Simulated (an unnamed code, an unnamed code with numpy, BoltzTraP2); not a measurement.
## CsKH2 (invented, alpha-NaFeO2 type): polar coupling, polarons and model mobilities

Wanted: Fröhlich constants, polaron energies and a first estimate of mobilities in CsKH2 (invented, alpha-NaFeO2 type). The cell was relaxed beforehand at this level; its volume lies 3.5 % under that of the starting entry.

Main program and level: unnamed code; DFT LDA, scalar-relativistic, plane waves, PAW.

### Step 1. Starting point

Symmetry: R-3m, No. 166, trigonal system. Conventional cell: a = 4.049 Å, b = 4.049 Å, c = 20.425 Å, α = 90.00°, β = 90.00°, γ = 120.00°. Nearest to K lie 6 H at 2.78 Å. Nearest to Cs lie 6 H at 3.01 Å. Nearest to H lie 3 K at 2.78 Å and 3 Cs at 3.01 Å. Farther neighbours are not listed.

### Step 2. Tighter thresholds

The runs that follow take small differences, which need a base closer to rest than an ordinary relaxation gives.

Input file input.yaml:

```yaml
crystal:
  lattice:
    - [2.0244547693, 1.168819506, 6.8083263381]
    - [-2.0244547693, 1.168819506, 6.8083263381]
    - [0.0, -2.3376390121, 6.8083263381]
  atoms:
    - { symbol: K, position: [1.0, 0.0, 0.0] }
    - { symbol: Cs, position: [0.5, 0.5, 0.5] }
    - { symbol: H, position: [0.25934411, 0.25934411, 0.25934411] }
    - { symbol: H, position: [0.74065589, 0.74065589, 0.74065589] }
kpoints:
  mp_grid: { grid: [9, 9, 9] }
hamiltonian:
  xc: lda
scf:
  occupations: { method: fixed }
output:
  forces: true
  stress: true
  eigenvalues: true
relax:
  adjacent_minimum: "off"
  f_tol: 0.001
  max_steps: 60
  cell: { stress_tol: 0.01 }
```

The run is started by

```
$ dft run input.yaml --threads 2 --pin off --max-ram 5120MiB --backend cpu --events-out ev --progress --plain --runs-dir out
```

Numbers of over 12 decimals in the logs are rounded to 6 here.

Output:

```text
[...]
cell:  # Å, volume = 96.6242 Å³
    - [2.024051, 1.168586, 6.808514]
    - [-2.024051, 1.168586, 6.808514]
    - [0, -2.337172, 6.808514]
  atoms:
    - { symbol: K, position: [1.0, -1.1102230246251565e-16, 0.0] }
    - { symbol: Cs, position: [0.5, 0.5, 0.500000] }
    - { symbol: H, position: [0.259343, 0.259343, 0.259343] }
    - { symbol: H, position: [0.740657, 0.740657, 0.740657] }
[key lines of the parts left out:]
SCF converged after 6 iterations
Free energy (F): -7033.226852 eV
Fermi energy:    3.487601 eV
P = ⅓ Tr σ = -0.0022 GPa (-0.022 kbar)
```

It took 8.5 s on 2 threads of Arm Neoverse V2, shared host; peak memory 0.42 GiB; 17 s of CPU time.

Little changed from the start: no atom moved by 0.005 Å and no cell edge by 0.1 %.

Numbers from this step:

```
free energy                         : -7033.2269 eV
pressure                            : -0.002219 GPa
energy per atom                     : -1758.3067 eV
volume per atom                     : 24.16 Å³
VBM k                               : 0, 0, 0
CBM k                               : 0.1111, -0.4444, -0.4444
gap on the ground-state mesh        : 2.078 eV
direct gap on the ground-state mesh : 2.096 eV
```

### Step 3. Curvature at the band edges

The curvature is taken from levels at small steps around each extremum, in 13 directions and at two step lengths.

Input file input.yaml:

```yaml
crystal:
  lattice:
    - [2.0240506638, 1.1685861956, 6.8085142384]
    - [-2.0240506638, 1.1685861956, 6.8085142384]
    - [0.0, -2.3371723912, 6.8085142384]
  atoms:
    - { symbol: K, position: [1.0, 0.0, 0.0] }
    - { symbol: Cs, position: [0.5, 0.5, 0.5] }
    - { symbol: H, position: [0.2593434928, 0.2593434928, 0.2593434928] }
    - { symbol: H, position: [0.7406565072, 0.7406565072, 0.7406565072] }
kpoints:
  mp_grid: { grid: [9, 9, 9] }
hamiltonian:
  xc: lda
scf:
  occupations: { method: gaussian, width: 0.01 }
  n_extra_bands: 10
output:
  eigenvalues: true
  eigenstates:
    kpoints:
      - [0.0, -0.5, -0.5]
      - [0.002577101, -0.502577101, -0.5]
      - [0.00148789, -0.49851211, -0.50297578]
      - [0.00866887, -0.49133113, -0.49133113]
      - [0.002874383, -0.500770189, -0.502104194]
      - [0.000770189, -0.502874383, -0.497895806]
      - [0.007952102, -0.495692469, -0.493870184]
      - [-0.004307531, -0.507952102, -0.506129816]
      [... 204 more points cut here ...]
checkpoint:
  read: start.run
  write: ck
  compress: false
  write_wavefunctions: false
  write_every: 100000
```

Output:

```text
[...]
Crystal: 4 atoms, lattice volume = 96.624 Å³
Basis set: ecut = 420 eV, 1895 PW (Γ), FFT grids on a1−a3, a2−a3, a3
Bands: 20, of which v1, the nominal top of the filled ones, is band 10 counted from 1 (9 counted from 0)
Symmetry: 12 space group operations
[...]
k-points: 85 of 729
[...]
--- Band table (eV; the first three rows and the last of 85) ---
  k-point 0: bands = [... 6 lower, -4.1805, -4.1805, 1.1268, 3.4876, 5.5835, 8.6220, 8.6220, 9.4661, ... 6 higher]
  k-point 1: bands = [... 6 lower, -4.3868, -4.2207, 1.3350, 3.3512, 5.8988, 8.2150, 8.8821, 9.5275, ... 6 higher]
  k-point 2: bands = [... 6 lower, -4.8213, -4.3198, 1.8240, 3.0807, 6.4793, 7.7358, 8.5603, 9.1648, ... 6 higher]
  k-point 84: bands = [... 6 lower, -4.3832, -4.2214, 2.1763, 2.3511, 6.8206, 7.9479, 8.3035, 9.0535, ... 6 higher]
[key lines of the parts left out:]
SCF converged after 3 iterations
Free energy (F): -7033.226852 eV
Fermi energy:    4.526760 eV
```

Wall time 8.2 s (2 threads); peak memory 0.46 GiB; 16 s of CPU time.

Numbers from this step:

| Quantity | Value |
| --- | --- |
| gap | 1.981 eV |
| least direct gap at the extrema | 2.096 eV |

Principal masses from central differences at 0.008 and 0.03 1/Å; none where several bands meet, where no mass tensor could be fitted or where the gap at the point is too small for a parabola. Band extrema:

| band | point | k1 | k2 | k3 | valleys in the zone | degeneracy | E - E_VBM (eV) | direct gap there (eV) | m1 (m_e) | m2 (m_e) | m3 (m_e) | DOS mass of one valley (m_e) | conductivity mass (m_e) | non-parabolicity (1/eV) |
| --- | --- | --- | --- | --- | --- | --- | --- | --- | --- | --- | --- | --- | --- | --- |
| conduction | F | 0 | -0.5 | -0.5 | 3 | 1 | 1.981 | 2.13 | 0.365 | 0.425 | 0.791 | 0.497 | 0.472 | - |
| conduction | Γ | 0 | 0 | 0 | 1 | 1 | 2.096 | 2.096 | 0.346 | 0.459 | 0.459 | 0.418 | 0.414 | - |
| valence | Γ | 0 | 0 | 0 | 1 | 1 | 0 | 2.096 | 0.352 | 1.08 | 1.08 | 0.742 | 0.639 | - |
| valence | F | 0 | -0.5 | -0.5 | 3 | 1 | -0.1492 | 2.13 | 0.394 | 1.31 | 2.86 | 1.14 | 0.822 | - |

The refined gap is 1.981 eV, 97 meV under the value on the ground-state mesh, which misses an extremum. Spin–orbit coupling is left out, and with these heavy atoms it can move the edges and change the masses.

### Step 4. Deformation potentials

Levels of different cells share no zero. Differences between bands need none; single edges are taken against a deep semicore band.

This step: DFT LDA, scalar-relativistic, plane waves, PAW (unnamed code with numpy post-processing).

This step gave:

* modulus for uniform scaling (Voigt): 14.2 GPa
* conduction volume potential: 2.204 eV, from the deepest semicore band
* valence volume potential: 0.122 eV, from the deepest semicore band
* longitudinal constants: 24.9, 24.9, 26.3 GPa, along x, y and z of the run's Cartesian frame, ions relaxed
* effective acoustic potentials: 2.22, 1.7 eV, electrons and holes, as the scattering model takes them: the volume part, with a shear part where a uniaxial potential or b and d were obtained; below cubic symmetry the r.m.s. over the strain directions that were run, each counted once
* bulk modulus: 14.1 GPa
* volume deformation potential of the gap: 2.082 eV, dE_gap/dlnV
* pressure coefficient of the gap: -139.1 meV/GPa

Central differences at +-0.005; hydro per unit volume strain; mean over a degenerate set; potential at the nuclei: smooth potential under a Gaussian of 0.2 Å, mean over atoms; neither reference gives absolute potentials. Deformation, by row:

| strain | band | point | kx (Å⁻¹) | ky (Å⁻¹) | kz (Å⁻¹) | dE/d(strain), from the electrostatic potential at the nuclei (eV) | the same from the deepest semicore band (eV) | lowest branch less the mean (eV) | highest branch less the mean (eV) |
| --- | --- | --- | --- | --- | --- | --- | --- | --- | --- |
| hydro | conduction | F | 0.776 | 0.448 | -0.308 | - | 2.204 | - | - |
| hydro | conduction | Γ | 0 | 0 | 0 | - | 1.49 | - | - |
| hydro | valence | Γ | 0 | 0 | 0 | - | 0.122 | - | - |
| xx | conduction | F | 0.776 | 0.448 | -0.308 | - | 2.931 | - | - |
| xx | conduction | F | 0 | -0.896 | -0.308 | - | 2.136 | - | - |
| xx | conduction | Γ | 0 | 0 | 0 | - | 2.35 | - | - |
| xx | valence | Γ | 0 | 0 | 0 | - | 1.312 | - | - |
| zz | conduction | F | 0.776 | 0.448 | -0.308 | - | 1.603 | - | - |
| zz | conduction | Γ | 0 | 0 | 0 | - | 0.125 | - | - |
| zz | valence | Γ | 0 | 0 | 0 | - | -2.021 | - | - |

One per cent more volume, by uniform scaling, moves the gap of 1.98 eV by +21 meV.

### Step 5. Linear response at Γ

Polar scattering is set by the two dielectric constants and the longitudinal optical modes, which linear response at the zone centre gives.

This step: DFT LDA, scalar-relativistic, plane waves, PAW (unnamed code).

input.yaml, the sections that differ from step 3:

```yaml
scf:
  occupations: { method: fixed }
output:
  eigenvalues: true
phonons:
  method: dfpt
  dielectric: true
  rigid_motions: translations
# crystal, kpoints, hamiltonian: as in step 3
# checkpoint: removed
```

Output:

```text
[...]
Crystal: 4 atoms, lattice volume = 96.624 Å³
Basis set: ecut = 420 eV, 1895 PW (Γ), exchange–correlation on 100×100×100 points (8 copies of the dense FFT grid, shifted against one another)
Bands: 14, of which v1, the nominal top of the filled ones, is band 10 counted from 1 (9 counted from 0)
[... 1 set-up line as in the run before ...]
k-points: 205 of 729 (irreducible under 2 space group operations, time reversal used)
[...]
optical modes at Γ + LO–TO along q̂ = [1.0000, 0.0000, 0.0000]:
      ω (cm⁻¹)  modes    IR ((D/Å)²/amu)
[...]
optical modes at Γ + LO–TO along q̂ = [0.0000, 1.0000, 0.0000]:
      ω (cm⁻¹)  modes    IR ((D/Å)²/amu)
[...]
optical modes at Γ + LO–TO along q̂ = [0.0000, 0.0000, 1.0000]:
      ω (cm⁻¹)  modes    IR ((D/Å)²/amu)
[...]
468.50      2           103.5590
        560.22      2             0.0000
        772.56      1            55.8611
        773.01      1             0.0000
[key lines of the parts left out:]
SCF converged after 8 iterations
Free energy (F): -7033.226852 eV
Fermi energy:    3.487601 eV
```

Run time: 3.2 min. Hardware: 2 threads; peak memory 1.5 GiB.

This step gave:

```
point group : -3m
```

ε∞:

```
3.35 0.00 0.00
0.00 3.35 0.00
0.00 0.00 3.39
```

ε₀ (ions relaxed, fixed cell):

```
8.59 0.00 0.00
0.00 8.59 0.00
0.00 0.00 8.68
```

Born charge (rows field, columns displacement) (e), principal values of the symmetric part by kind of site:

| atom | atoms with these values | low | middle | high | mean |
| --- | --- | --- | --- | --- | --- |
| K1 | 1 | 1.00 | 1.00 | 1.07 | 1.02 |
| Cs2 | 1 | 1.11 | 1.11 | 1.12 | 1.12 |
| H3 | 2 | -1.10 | -1.06 | -1.06 | -1.07 |

In full for H3:

```
-1.06  0.00  0.00
 0.00 -1.06  0.00
 0.00  0.00 -1.10
```

Transverse modes. Lines of the infrared spectrum (strongest = 100):

| position (cm⁻¹) | label | IR intensity ((D/A)^2/amu), degenerate modes summed, relative |
| --- | --- | --- |
| 65 | Eu | 0.0 |
| 114 | A2u | 0.0 |
| 468 | Eu | 100 |
| 483 | A2u | 54 |
| 560 | Eg | 0.0 |
| 773 | A1g | 0.0 |

No LO-TO term; unit eigenvectors of the mass-weighted matrix. Modes at Γ, with each element's share of the kinetic energy:

| mode | frequency (cm⁻¹) | symmetry | K % | Cs % | H % |
| --- | --- | --- | --- | --- | --- |
| 1 | 0.0 | - | 22 | 76 | 1 |
| 2 | 0.0 | - | 22 | 76 | 1 |
| 3 | 0.0 | - | 22 | 76 | 1 |
| 4 | 64.8 | Eu | 76 | 23 | 1 |
| 5 | 64.8 | Eu | 76 | 23 | 1 |
| 6 | 114.4 | A2u | 76 | 23 | 0 |
| 7 | 468.5 | Eu | 1 | 0 | 98 |
| 8 | 468.5 | Eu | 1 | 0 | 98 |
| 9 | 483.0 | A2u | 1 | 0 | 98 |
| 10 | 560.2 | Eg | 0 | 0 | 100 |
| 11 | 560.2 | Eg | 0 | 0 | 100 |
| 12 | 773.0 | A1g | 0 | 0 | 100 |

Displacements in mode 5 (64.8 cm⁻¹), the largest set to 1:
```
K1   0.03  1.00  0.00
Cs2 -0.01 -0.30  0.00
H3   0.01  0.36  0.00
H4   0.01  0.36  0.00
```

Displacements in mode 10 (560.2 cm⁻¹), the largest set to 1:
```
K1   0.00  0.00  0.00
Cs2  0.00  0.00  0.00
H3  -0.01  1.00  0.00
H4   0.01 -1.00  0.00
```

The ions raise the dielectric constant from 3.36 to 8.62, as means over the axes. At Γ itself the modes leave out the LO-TO term; with it the longitudinal polar modes lie above their transverse partners.

### Step 6. Models fed with these numbers

The masses and dielectric data now enter closed formulas: Feynman's polaron for polar coupling, and, with the potentials and the stiffness, relaxation times for acoustic, polar and impurity scattering.

This step: DFT LDA, scalar-relativistic, plane waves, PAW (unnamed code with numpy post-processing).

Numbers from this step:

| Item | Value |
| --- | --- |
| electron hydrogenic level | 86.5 meV, effective-mass donor or acceptor, conductivity mass and static constant |
| electron bohr radius | 9.67 Å |
| Fröhlich estimate of the gap shift | -320 meV, zero-point, weak-coupling estimate |

Parabolic valleys; elastic rates added, polar scattering with in-scattering (Rode's ladder). Electrons at 300 K, model:

| n = N_ionised (cm^-3) | mobility (cm²/Vs) | \|S\| (uV/K) | conductivity (S/cm) | power factor (uW/cm K²) |
| --- | --- | --- | --- | --- |
| 1.00e15 | 279 | 1054 | 0.0448 | 0.0498 |
| 1.00e16 | 271 | 858 | 0.435 | 0.32 |
| 1.00e17 | 235 | 666 | 3.76 | 1.67 |
| 1.00e18 | 153 | 479 | 24.5 | 5.63 |
| 1.00e19 | 89.5 | 281 | 143 | 11.3 |
| 1.00e20 | 57.8 | 98 | 926 | 8.94 |

Parabolic valleys; elastic rates added, polar scattering with in-scattering (Rode's ladder). Holes at 300 K, model:

| n = N_ionised (cm^-3) | mobility (cm²/Vs) | \|S\| (uV/K) | conductivity (S/cm) | power factor (uW/cm K²) |
| --- | --- | --- | --- | --- |
| 1.00e15 | 173 | 1012 | 0.0277 | 0.0284 |
| 1.00e16 | 169 | 815 | 0.271 | 0.18 |
| 1.00e17 | 151 | 622 | 2.42 | 0.936 |
| 1.00e18 | 103 | 435 | 16.5 | 3.13 |
| 1.00e19 | 56 | 241 | 89.7 | 5.21 |
| 1.00e20 | 30.1 | 80 | 482 | 3.1 |

Isotropic Froehlich model, one effective LO mode; binding, v, w, mass and radius near 0 K, while the mobility takes v and w at 300 K. Polarons, by row:

| carrier | Froehlich alpha | alpha hw (meV) | Feynman binding energy (meV) | v | w | model mass v²/w² (band masses) | radius (Å) | Hellwarth mobility at 300 K (cm²/Vs) |
| --- | --- | --- | --- | --- | --- | --- | --- | --- |
| electron | 1.54 | 144 | 148 | 3.13 | 2.74 | 1.31 | 18.3 | 78.2 |
| hole | 1.88 | 176 | 182 | 3.18 | 2.69 | 1.4 | 13.5 | 43.4 |

300 K, model. The mobility by carriers; values in cm²/Vs:

| carriers (cm^-3) | electron, mobility | hole, mobility |
| --- | --- | --- |
| 1.0e15 | 279 | 173 |
| 1.0e16 | 271 | 169 |
| 1.0e17 | 235 | 151 |
| 1.0e18 | 153 | 103 |
| 1.0e19 | 89.5 | 56 |
| 1.0e20 | 57.8 | 30.1 |

Models at n = N_ionised = 1e16 cm^-3; no intervalley or optical deformation scattering. The electron mobility by temperature; values in cm²/Vs:

| temperature (K) | Hellwarth polaron | acoustic | polar optical | impurity | total |
| --- | --- | --- | --- | --- | --- |
| 100 | 42800 | 9890 | 5.1e5 | 6730 | 2990 |
| 150 | 1650 | 5390 | 14000 | 10700 | 2200 |
| 200 | 345 | 3500 | 2290 | 15100 | 1090 |
| 300 | 78.2 | 1900 | 341 | 24800 | 271 |
| 400 | 38.7 | 1240 | 122 | 35500 | 108 |
| 500 | 25.7 | 885 | 63.6 | 47100 | 58.3 |
| 700 | 16.3 | 534 | 29.8 | 72300 | 28 |

Models at n = N_ionised = 1e16 cm^-3; no intervalley or optical deformation scattering. Hole mobility against temperature; values in cm²/Vs:

| temperature (K) | Hellwarth polaron | acoustic | polar optical | impurity | total |
| --- | --- | --- | --- | --- | --- |
| 100 | 23900 | 6830 | 3.1e5 | 5650 | 2280 |
| 150 | 917 | 3720 | 8500 | 9110 | 1580 |
| 200 | 192 | 2420 | 1380 | 12900 | 724 |
| 300 | 43.4 | 1310 | 206 | 21300 | 169 |
| 400 | 21.5 | 854 | 73.6 | 30600 | 66.2 |
| 500 | 14.3 | 611 | 38.5 | 40600 | 35.7 |
| 700 | 9.12 | 369 | 18 | 62600 | 17.1 |

Formulas: α = (e²/4πε₀ħ)(1/ε∞ − 1/ε₀)√(m/2ħω) with the density-of-states mass of one valley; Feynman's variational v and w at temperature (Ōsaka), with Hellwarth's mobility on the conductivity mass; acoustic rate ∝ D² kT g(E)/C; Brooks–Herring impurities; elastic rates added at each energy, and the polar term solved with its in-scattering on Rode's ladder of energies E ± ħω; hydrogenic level 13.6 eV · m/ε₀² on the conductivity mass. The relaxation-time rows were computed again from the same inputs, since a first pass had left out the in-scattering and read low.

The models took:

| Item | Value |
| --- | --- |
| masses from | DFT LDA, scalar-relativistic, plane waves, PAW  |
| coupling from | DFT LDA, scalar-relativistic, plane waves, PAW  |
| ε∞ | 3.365  |
| ε static | 8.617  |
| LO energy | 93.75 meV, effective (Hellwarth-Biaggio B) |
| longitudinal modulus | 25.4 GPa |
| potential reference | deepest semicore band  |
| electron DOS mass | 0.497 m_e, one valley and band |
| electron conductivity mass | 0.472 m_e |
| electron valleys or bands | 3  |
| electron deformation potential | 2.22 eV (0.5 at least) |
| hole DOS mass | 0.742 m_e, one valley and band |
| hole conductivity mass | 0.639 m_e |
| hole valleys or bands | 1  |
| hole deformation potential | 1.7 eV (0.5 at least) |

### Step 7. Summary of results

```
electron polaron                           : α = 1.54, binding 148 meV, Hellwarth mobility (polar modes) 78.2 cm²/Vs at 300 K
hole polaron                               : α = 1.88, binding 182 meV, Hellwarth mobility (polar modes) 43.4 cm²/Vs at 300 K
electron mobility, model, 300 K, 1e17 cm⁻³ : 235 cm²/Vs
hole mobility, model, 300 K, 1e17 cm⁻³     : 151 cm²/Vs
electron hydrogenic level                  : 86.5 meV, effective-mass donor or acceptor, conductivity mass and static constant
electron bohr radius                       : 9.67 Å
Fröhlich estimate of the gap shift         : -320 meV, zero-point, weak-coupling estimate
```

What this shows: The relaxation-time mobilities include in-scattering, computed again from the inputs after a first pass without it. Both carriers couple with intermediate strength, and form large polarons of raised mass. The continuum model cannot tell whether a carrier traps itself on a few atoms, as holes do in many halides and oxides. Two models stand side by side: the polaron model dresses the carrier and counts polar modes alone, while the relaxation-time model keeps the bare mass and adds acoustic and impurity scattering, so their mobilities need not agree. Hellwarth's formula also reads low where kT is well under the phonon energy, by about 3kT/2ħω. For electrons at 300 K and 1e16 cm⁻³ the polar optical scattering limits the model's mobility. For holes at 300 K and 1e16 cm⁻³ the polar optical scattering limits the model's mobility. The masses differ strongly by direction, which one averaged mobility hides. These are closed-form models on parabolic, isotropic bands, good for trends. They leave out intervalley, optical deformation and piezoelectric scattering, so where polar coupling is weak the mobilities can be several times too high, for holes up to ten times. Semilocal functionals usually give gaps that are too small, and light masses that are too light along with them. Spin–orbit coupling is left out, which can shift and split bands of the heavier elements. The structure was built on a prototype and is not known to exist; its stability against other structures was not tested. Below cubic symmetry pressure strains the axes unequally, so the pressure coefficient is built from the potentials along the axes and differs from −a/B.

[Launcher and loader lines and one remark on files are left out of these logs.]

[Logs are printed without paths, hosts, clocks, repeated set-up lines and the standing remarks that a program may print on its own settings, such as how far it seeks lower states.]

[Hosts, paths, dates, database ids (printed as entryN), source tags and the programs' standing remarks are cut or masked in the printed files.]
